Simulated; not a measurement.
**Phonons of TiO2 (Anatase, I4_1/amd) against volume**

Aim: how do the optical modes of TiO2 (Anatase, I4_1/amd) move with volume?

Main program and level: unnamed code; DFT LDA, scalar-relativistic, plane waves, PAW; PAW set soft_1.

## 1. Set-up

Symmetry: I4_1/amd, No. 141, tetragonal system. Conventional cell: a = 3.784 Å, b = 3.784 Å, c = 9.515 Å, α = 90.00°, β = 90.00°, γ = 90.00°. Nearest to O lie 3 Ti at 1.93 to 1.98 Å. Ti has 6 O at 1.93 to 1.98 Å nearest. Farther neighbours and most contacts between anions are not listed.

## 2. Relaxation

The cell and atoms are relaxed, since residual forces and stress would shift the frequencies.

input.yaml

```yaml
crystal:
  lattice:
    - [-1.8921, 1.8921, 4.7573]
    - [1.8921, -1.8921, 4.7573]
    - [1.8921, 1.8921, -4.7573]
  atoms:
    - { symbol: O, position: [0.2081, 0.2081, 0.0] }
    - { symbol: O, position: [0.9581, 0.4581, 0.5] }
    - { symbol: O, position: [0.5419, 0.0419, 0.5] }
    - { symbol: O, position: [0.7919, 0.7919, 0.0] }
    - { symbol: Ti, position: [0.0, 0.0, 0.0] }
    - { symbol: Ti, position: [0.75, 0.25, 0.5] }
kpoints:
  mp_grid: { grid: [10, 10, 10] }
hamiltonian:
  xc: lda
  pseudopotentials: { kind: paw, paw: { folder: soft_1 }, xc_functional: pbe }
scf:
  occupations: { method: gaussian, width: 0.02 }
output:
  forces: true
  stress: true
  eigenvalues: true
relax:
  adjacent_minimum: "off"
  f_tol: 0.005
  max_steps: 80
  cell: { stress_tol: 0.05 }
```

On the command line:

```console
$ dft run input.yaml --threads 4 --pin off --max-ram 16384MiB --backend cpu --events-out ev --progress --plain --runs-dir out
```

Numbers of over 12 decimals in the logs are rounded to 6 here.

What it wrote:

```text
basis.fft_grid_basis auto: the FFT boxes are laid along the combinations [[1, 0, 1], [0, 1, 1], [0, 0, 1]] of the cell's own vectors, 3.784, 3.784 and 5.458 Å long. The dense box has 27×27×40 points. Along the cell's own vectors, as sized, it would have 40×40×40, 2.19 times as many. Of the 16 symmetry operations that the crystal satisfies within crystal.symmetry.tolerance (time reversal apart; of a slab, those that k [...]
Engine: dft, x86_64-unknown-linux-gnu
Pseudopotentials: kind: paw
Pseudopotential: O, paw, valence charge 6, recommended cutoff 420 eV (normal), soft_1/O.paw
Pseudopotential: Ti, paw, valence charge 12, recommended cutoff 420 eV (normal), soft_1/Ti.paw
Functional definition: SPW92
  exchange = slater_x
  correlation = pw_c
Crystal: 6 atoms, lattice volume = 68.125 Å³
Basis set: ecut = 420 eV, 1315 PW (Γ), FFT grids on a1+a3, a2+a3, a3
Bands: 30, of which v1, the nominal top of the filled ones, is band 24 counted from 1 (23 counted from 0)
Symmetry: 16 space group operations
Space group: I41/amd (ITA 141), of the structure as read, at distance tolerance 4.1e-5 Å
k-points: 102 of 1000
Non-local potential: O, projectors of the file, l = 0: 2, l = 1: 2, l = 2: 1
Non-local potential: Ti, projectors of the file, l = 0: 3, l = 1: 2, l = 2: 3, l = 3: 1
PAW form: soft (Blöchl's): semilocal exchange-correlation on the pseudo side does not see the compensation charge
PAW frozen core: O, regenerated for the run's functional, and the local potential with it (the file was generated under x = pbe(κ = 0.804, μ = 0.219515), c = pbe(β = 0.066725))
PAW frozen core: Ti, regenerated for the run's functional, and the local potential with it (the file was generated under x = pbe(κ = 0.804, μ = 0.219515), c = pbe(β = 0.066725))
PAW one-centre angular grid: O, 110 points (default); XC on 64 Gauss nodes
PAW one-centre angular grid: Ti, 590 points (default); XC on 64 Gauss nodes
Initial density: superposition of atomic densities (chi_scale 0.1, normalization cell, long waves kept (reshape's long-wave potential 0.00 eV rms))
Initial wavefunctions: pseudopotential atomic-orbital guess
Functional: x = slater, c = lda
SCF iter   1: F=—  HF=-7130.929162 eV  |F-HF|=—  |Δ(HF+E_count)|=         —  Δρ=5.25e-2  dr2=2.04e0  ethr=3.10e-3  ⟨swp⟩=5.5  Hψ=11078  notcnv=0
preconditioner: auto → none  [insulator: Δε(μ)=2.106 eV  Ē_g=9.640 eV  σ=0.020 eV  W_gap=1.00  n_scr=14 (ndim 8)  ℏωp=25.4 eV  f_vac=0.000  D(μ)=0.00/eV (n_scr^D=0)  ε∞_Penn≈8.0]
SCF iter   2: F=—  HF=-7130.433671 eV  |F-HF|=—  |Δ(HF+E_count)|=   4.95e-1  Δρ=2.38e-2  dr2=1.99e-1  ethr=3.10e-3  ⟨swp⟩=2.0  Hψ=5648  notcnv=0  defer=168
SCF iter   3: F=—  HF=-7130.441115 eV  |F-HF|=—  |Δ(HF+E_count)|=   7.44e-3  Δρ=6.44e-3  dr2=2.35e-2  ethr=4.14e-4  ⟨swp⟩=3.0  Hψ=4970  notcnv=0  defer=168
SCF iter   4: F=—  HF=-7130.444079 eV  |F-HF|=—  |Δ(HF+E_count)|=   2.96e-3  Δρ=7.21e-4  dr2=2.00e-4  ethr=4.90e-5  ⟨swp⟩=2.0  Hψ=4844  notcnv=0  defer=168
SCF iter   5: F=—  HF=-7130.444142 eV  |F-HF|=—  |Δ(HF+E_count)|=   6.35e-5  Δρ=1.25e-4  dr2=6.30e-6  ethr=4.16e-7  ⟨swp⟩=2.7  Hψ=5401  notcnv=0  defer=168
SCF iter   6: F=—  HF=-7130.444143 eV  |F-HF|=—  |Δ(HF+E_count)|=   9.77e-7  Δρ=1.56e-5  dr2=6.94e-8  ethr=2.08e-10  ⟨swp⟩=8.7  Hψ=14699  notcnv=0
SCF iter   7: F=-7130.444143 eV  HF=-7130.444143 eV  |F-HF|=2.07e-10  |Δ(HF+E_count)|=   1.69e-8  Δρ=1.09e-6  dr2=3.69e-10  ethr=1.45e-10  ⟨swp⟩=2.5  Hψ=10309  notcnv=0
SCF 1 converged in 7 iterations: F = -7130.444143 eV  dr2 = 3.69e-10
  greatest PAW one-centre occupation: 0.998 electrons in one spin orbital (limit 2), on the Ti atom at site 5 (counted from 0), in its partial waves of l = 0
relax step   1: F+E_penalty+E_count = -7130.44414311 eV  Δ(F+E_penalty+E_count) = +0.000e0 eV  max|allowed force component| = 1.215e-1 eV/Å  Δτ_max = 0.0000 Å  P = -6.626 GPa  Ω = 68.125 Å³  (7 SCF iters, dr2 threshold 1.00e-7 eV, accepted)
Crystal: 6 atoms, lattice volume = 66.721 Å³
Basis set: ecut = 420 eV, 1283 PW (Γ), FFT grids on a1+a3, a2+a3, a3
Initial density: handed on by an earlier stage of this run
Initial wavefunctions: those handed on with the density
iter 1 solved again at ethr=1.85e-5 eV; its pass at ethr=3.10e-3 eV (dr2=8.86e-3 eV) is discarded
SCF iter   1: F=—  HF=-7130.489791 eV  |F-HF|=—  |Δ(HF+E_count)|=         —  Δρ=4.11e-3  dr2=9.35e-3  ethr=1.85e-5  ⟨swp⟩=1.1  Hψ=17218  notcnv=0
preconditioner: auto → none  [insulator: Δε(μ)=2.097 eV  Ē_g=9.688 eV  σ=0.020 eV  W_gap=1.00  n_scr=14 (ndim 8)  ℏωp=25.7 eV  f_vac=0.084  D(μ)=0.00/eV (n_scr^D=0)  ε∞_Penn≈8.0]
SCF iter   2: F=—  HF=-7130.488902 eV  |F-HF|=—  |Δ(HF+E_count)|=   8.88e-4  Δρ=3.88e-3  dr2=9.48e-3  ethr=1.85e-5  ⟨swp⟩=2.0  Hψ=5304  notcnv=0
SCF iter   3: F=—  HF=-7130.487342 eV  |F-HF|=—  |Δ(HF+E_count)|=   1.56e-3  Δρ=1.08e-3  dr2=7.74e-4  ethr=1.85e-5  ⟨swp⟩=2.0  Hψ=5077  notcnv=0
SCF iter   4: F=—  HF=-7130.487219 eV  |F-HF|=—  |Δ(HF+E_count)|=   1.23e-4  Δρ=2.45e-4  dr2=3.48e-5  ethr=1.61e-6  ⟨swp⟩=2.0  Hψ=4079  notcnv=0
SCF iter   5: F=—  HF=-7130.487230 eV  |F-HF|=—  |Δ(HF+E_count)|=   1.10e-5  Δρ=6.01e-5  dr2=1.39e-6  ethr=7.24e-8  ⟨swp⟩=2.1  Hψ=4744  notcnv=0
SCF iter   6: F=-7130.487230 eV  HF=-7130.487230 eV  |F-HF|=7.04e-9  |Δ(HF+E_count)|=   2.19e-7  Δρ=5.19e-6  dr2=9.06e-9  ethr=1.25e-9  ⟨swp⟩=5.0  Hψ=11875  notcnv=0
SCF 2 converged in 6 iterations: F = -7130.487230 eV  dr2 = 9.06e-9
relax step   2: F+E_penalty+E_count = -7130.48723025 eV  Δ(F+E_penalty+E_count) = -4.309e-2 eV  max|allowed force component| = 2.013e-2 eV/Å  Δτ_max = 0.0010 Å  P = -2.006 GPa  Ω = 66.721 Å³  energy of the carried Pulay correction = +5.045e-3 eV  (6 SCF iters, dr2 threshold 6.00e-7 eV, accepted)
Crystal: 6 atoms, lattice volume = 66.128 Å³
iter 1 solved again at ethr=4.41e-6 eV; its pass at ethr=3.10e-3 eV (dr2=2.11e-3 eV) is discarded
SCF iter   1: F=—  HF=-7130.493766 eV  |F-HF|=—  |Δ(HF+E_count)|=         —  Δρ=1.85e-3  dr2=1.84e-3  ethr=4.41e-6  ⟨swp⟩=2.0  Hψ=16902  notcnv=0
preconditioner: auto → none  [insulator: Δε(μ)=2.104 eV  Ē_g=9.742 eV  σ=0.020 eV  W_gap=1.00  n_scr=14 (ndim 8)  ℏωp=25.8 eV  f_vac=0.085  D(μ)=0.00/eV (n_scr^D=0)  ε∞_Penn≈8.0]
SCF iter   2: F=—  HF=-7130.493572 eV  |F-HF|=—  |Δ(HF+E_count)|=   1.94e-4  Δρ=1.68e-3  dr2=1.76e-3  ethr=3.84e-6  ⟨swp⟩=2.0  Hψ=5304  notcnv=0
SCF iter   3: F=—  HF=-7130.493281 eV  |F-HF|=—  |Δ(HF+E_count)|=   2.91e-4  Δρ=4.98e-4  dr2=1.59e-4  ethr=3.67e-6  ⟨swp⟩=2.0  Hψ=5013  notcnv=0
SCF iter   4: F=—  HF=-7130.493255 eV  |F-HF|=—  |Δ(HF+E_count)|=   2.58e-5  Δρ=1.15e-4  dr2=7.51e-6  ethr=3.31e-7  ⟨swp⟩=2.0  Hψ=4128  notcnv=0
SCF iter   5: F=-7130.493256 eV  HF=-7130.493256 eV  |F-HF|=4.70e-8  |Δ(HF+E_count)|=   8.00e-7  Δρ=2.58e-5  dr2=2.42e-7  ethr=1.25e-9  ⟨swp⟩=2.9  Hψ=12525  notcnv=0
SCF 3 converged in 5 iterations: F = -7130.493256 eV  dr2 = 2.42e-7
relax step   3: F+E_penalty+E_count = -7130.49325597 eV  Δ(F+E_penalty+E_count) = -6.026e-3 eV  max|allowed force component| = 8.915e-3 eV/Å  Δτ_max = 0.0001 Å  P = +0.109 GPa  Ω = 66.128 Å³  energy of the carried Pulay correction = +7.210e-3 eV  (5 SCF iters, dr2 threshold 6.00e-7 eV, accepted)
[...]
relax step   4: F+E_penalty+E_count = -7130.49326060 eV  Δ(F+E_penalty+E_count) = -4.630e-6 eV  max|allowed force component| = 5.017e-3 eV/Å  Δτ_max = 0.0003 Å  P = +0.019 GPa  Ω = 66.155 Å³  energy of the carried Pulay correction = +7.111e-3 eV  (4 SCF iters, dr2 threshold 3.88e-7 eV, accepted)
[...]
relax step   5: F+E_penalty+E_count = -7130.49322451 eV  Δ(F+E_penalty+E_count) = +3.609e-5 eV  max|allowed force component| = 7.453e-3 eV/Å  Δτ_max = 0.0012 Å  P = -0.012 GPa  Ω = 66.180 Å³  energy of the carried Pulay correction = +7.020e-3 eV  (5 SCF iters, dr2 threshold 3.37e-8 eV, accepted)
[...]
relax step   6: F+E_penalty+E_count = -7130.49318997 eV  Δ(F+E_penalty+E_count) = +3.454e-5 eV  max|allowed force component| = 3.224e-4 eV/Å  Δτ_max = 0.0011 Å  P = -0.002 GPa  Ω = 66.193 Å³  energy of the carried Pulay correction = +6.971e-3 eV  (5 SCF iters, dr2 threshold 3.47e-9 eV, accepted)
[...]
relax step   7: F+E_penalty+E_count = -7130.48733027 eV  Δ(F+E_penalty+E_count) = +5.860e-3 eV  max|allowed force component| = 8.255e-4 eV/Å  Δτ_max = 0.0000 Å  P = -0.167 GPa  Ω = 66.193 Å³  stress off target by 1.83e-1 GPa  SCF on the basis re-selected at this cell (its energy is not comparable with the rows above)  (8 SCF iters)
[...]
relax step   8: F+E_penalty+E_count = -7130.48752520 eV  Δ(F+E_penalty+E_count) = -1.949e-4 eV  max|allowed force component| = 3.046e-5 eV/Å  Δτ_max = 0.0001 Å  P = -0.003 GPa  Ω = 66.146 Å³  energy of the carried Pulay correction = +1.694e-4 eV  (4 SCF iters, dr2 threshold 8.36e-8 eV, accepted)
iter 1 solved again at ethr=8.25e-8 eV; its pass at ethr=3.10e-3 eV (dr2=3.96e-5 eV) is discarded
SCF iter   1: F=—  HF=-7130.487332 eV  |F-HF|=—  |Δ(HF+E_count)|=         —  Δρ=1.04e-5  dr2=3.64e-8  ethr=8.25e-8  ⟨swp⟩=3.6  Hψ=19828  notcnv=0
preconditioner: auto → none  [insulator: Δε(μ)=2.106 eV  Ē_g=9.741 eV  σ=0.020 eV  W_gap=1.00  n_scr=14 (ndim 8)  ℏωp=25.8 eV  f_vac=0.087  D(μ)=0.00/eV (n_scr^D=0)  ε∞_Penn≈8.0]
SCF iter   2: F=—  HF=-7130.487329 eV  |F-HF|=—  |Δ(HF+E_count)|=   2.96e-6  Δρ=6.07e-6  dr2=1.47e-8  ethr=7.59e-11  ⟨swp⟩=2.5  Hψ=5453  notcnv=0
SCF iter   3: F=—  HF=-7130.487329 eV  |F-HF|=—  |Δ(HF+E_count)|=   4.89e-9  Δρ=6.13e-6  dr2=2.63e-8  ethr=3.05e-11  ⟨swp⟩=2.0  Hψ=4689  notcnv=0
SCF iter   4: F=—  HF=-7130.487329 eV  |F-HF|=—  |Δ(HF+E_count)|=   4.40e-9  Δρ=1.07e-6  dr2=6.01e-10  ethr=3.05e-11  ⟨swp⟩=2.0  Hψ=4682  notcnv=0
SCF iter   5: F=-7130.487329 eV  HF=-7130.487329 eV  |F-HF|=2.18e-11  |Δ(HF+E_count)|=  1.06e-10  Δρ=3.11e-7  dr2=4.17e-11  ethr=1.00e-12  ⟨swp⟩=3.0  Hψ=11708  notcnv=0
SCF 9 converged in 5 iterations: F = -7130.487329 eV  dr2 = 4.17e-11
relax step   9: F+E_penalty+E_count = -7130.48732916 eV  Δ(F+E_penalty+E_count) = +1.960e-4 eV  max|allowed force component| = 1.004e-5 eV/Å  Δτ_max = 0.0000 Å  P = -0.005 GPa  Ω = 66.146 Å³  stress off target by 5.51e-3 GPa  SCF on the basis re-selected at this cell (its energy is not comparable with the rows above)  (5 SCF iters)
basis re-selected at this cell: Δ(F+E_penalty+E_count) = +1.960e-4 eV, ΔP = -0.002 GPa vs the last step (what re-selecting the basis moved, of the pressure what is left beyond the Pulay correction that the steps carried, after the strain that the cell walked since its last selection, with what the two solves' SCF thresholds leave and, on support functions, any second-order correction that the steps lacked; it is no measure of the basis error at this ecutwfc). The dense FFT grid was sized anew with the basis: this SCF ran on 25×25×40 points, the steps before it on 27×27×40, so part of this shift can come from that change (see relax.cell in the input reference). [rest of the remark cut]
SCF converged after 5 iterations
Free energy (F): -7130.487329 eV
Harris-Foulkes:  -7130.487329 eV  (|F-HF|=2.18e-11)
Internal energy: -7130.487329 eV  (E = F + TS)
E sigma→0 (E₀):  -7130.487329 eV
Fermi energy:    8.316598 eV
--- Per-component energies (eV) ---
  E_band       = -450.529415
  E_kinetic    = 1230.864488
  E_local      = -3638.970999  (includes V_loc(G=0)·N_el)
  E_nonlocal   = 340.579359
  E_hartree    = 1395.896690
  E_xc         = -513.545707
  E_vxc        = -654.366409  (∫ρ·V_xc dr)
  E_paw        = -2590.419549  (= ΣΔE_a)
  E_vpaw       = -520.432299  (= ΣTr[D̂ρ^β])
  E_aug_tail   = 0.003027  (compensation charges beyond the density's cutoff)
  E_ewald      = -3355.934226
  E_core_change = 1.039587  (= ΣΔE_core)
  E_smearing   = -0.000000  (= −TS)
  E_closure    = -0.000000  (closes the sum)
  Σ components = -7130.487329   (vs F -7130.487329, Δ=0.00e0)
--- Forces (eV/Å), atoms counted from 1 ---
  atom   1  O      0.00000000    -0.00000000     0.00001004
  atom   2  O     -0.00000000     0.00000000     0.00001004
  atom   3  O     -0.00000000    -0.00000000    -0.00001004
  atom   4  O      0.00000000    -0.00000000    -0.00001004
  atom   5  Ti    -0.00000000    -0.00000000    -0.00000000
  atom   6  Ti     0.00000000     0.00000000     0.00000000
  max |Σ_I F_I| component: 9.97e-18 eV/Å
--- Stress (GPa, compression-positive) ---
       -0.005510      -0.000000       0.000000
       -0.000000      -0.005510      -0.000000
        0.000000       0.000000      -0.003917
  P = ⅓ Tr σ = -0.0050 GPa (-0.050 kbar)
--- Band table (eV; the first three rows and the last of 102) ---
  k-point 0: bands = [... 20 lower, 6.5146, 6.5146, 6.7725, 6.7725, 9.3694, 10.1675, 11.3960, 11.3960, ... 2 higher]
  k-point 1: bands = [... 20 lower, 6.2706, 6.3061, 6.5145, 6.9166, 9.8367, 10.2319, 10.9711, 11.2145, ... 2 higher]
  k-point 2: bands = [... 20 lower, 5.6956, 6.0945, 6.6596, 7.0186, 10.2733, 10.5245, 10.6776, 11.0128, ... 2 higher]
  k-point 101: bands = [... 20 lower, 5.9904, 5.9904, 7.1651, 7.1651, 9.7533, 9.7533, 11.1585, 11.1585, ... 2 higher]
--- Relaxed structure (7 steps of the walk, 7 accepted, 2 SCFs on fresh bases) ---
  F+E_penalty+E_count = -7130.48732916 eV   max|allowed force component| = 1.004e-5 eV/Å   (the final SCF, on the basis selected at the relaxed cell)
  cell:  # Å, volume = 66.1458 Å³
    - [-1.869930, 1.869930, 4.729247]
    - [1.869930, -1.869930, 4.729247]
    - [1.869930, 1.869930, -4.729247]
  atoms:
    - { symbol: O, position: [0.207944, 0.207944, 0] }
    - { symbol: O, position: [0.957944, 0.457944, 0.500000] }
    - { symbol: O, position: [0.542056, 0.042056, 0.500000] }
    - { symbol: O, position: [0.792056, 0.792056, 0] }
    - { symbol: Ti, position: [0, 0, 0] }
    - { symbol: Ti, position: [0.750000, 0.250000, 0.500000] }
```

The job ended after 18 s (4 threads of Intel Xeon Platinum 8375C at 2.90GHz (Ice Lake), shared host; peak memory 0.63 GiB; 68 s of CPU time).

Relaxation path:

| step | energy less that of the first step (eV) | largest force component (eV/Å) | pressure (GPa) | volume (Å³) |
| --- | --- | --- | --- | --- |
| 1 | 0.0000 | 0.1215 | -6.63 | 68.13 |
| 2 | -0.0431 | 0.0201 | -2.01 | 66.72 |
| 3 | -0.0491 | 0.0089 | 0.11 | 66.13 |
| 4 | -0.0491 | 0.0050 | 0.02 | 66.15 |
| 5 | -0.0491 | 0.0075 | -0.01 | 66.18 |
| 6 | -0.0490 | 0.0003 | 0.00 | 66.19 |
| 7* | -0.0432 | 0.0008 | -0.17 | 66.19 |
| 8 | -0.0434 | 0.0000 | 0.00 | 66.15 |
| 9* | -0.0432 | 0.0000 | 0.00 | 66.15 |

Relaxation steps marked * repeat the geometry before them on a plane-wave basis chosen anew for their cell, so energy and pressure can jump there.

The run keeps the 16 symmetry operations that it works with, so distortions that break them were not tested.

| conventional cell, symmetrised | before | after | change |
| --- | --- | --- | --- |
| a (Å) | 3.784 | 3.740 | -1.2 % |
| b (Å) | 3.784 | 3.740 | -1.2 % |
| c (Å) | 9.515 | 9.458 | -0.6 % |
| volume (Å³/atom) | 11.35 | 11.02 | -2.9 % |

Final coordinates:

```xyz
6
Lattice="-1.8699 1.8699 4.7292 1.8699 -1.8699 4.7292 1.8699 1.8699 -4.7292" Properties=species:S:1:pos:R:3 pbc="T T T"
O     0.0000    0.0000    1.9668
O     0.0000    1.8699    4.3315
O     0.0000    1.8699    0.3978
O     0.0000    0.0000    7.4917
Ti    0.0000    0.0000    0.0000
Ti    0.0000    1.8699    2.3646
```

Numbers from this step:

```yaml
pressure: -0.004979 GPa
gap_on_the_k_mesh: 2.106 eV
volume_per_atom: 11.02 Å³
```

In this step the volume went from 11.35 to 11.02 Å³/atom.

(Part 1 of 4 ends here.)

[Logs are printed without paths, hosts, clocks, repeated set-up lines and the standing remarks that a program may print on its own settings, such as how far it seeks lower states.]

[Hosts, paths, dates, database ids (printed as entryN), source tags and the programs' standing remarks are cut or masked in the printed files.]
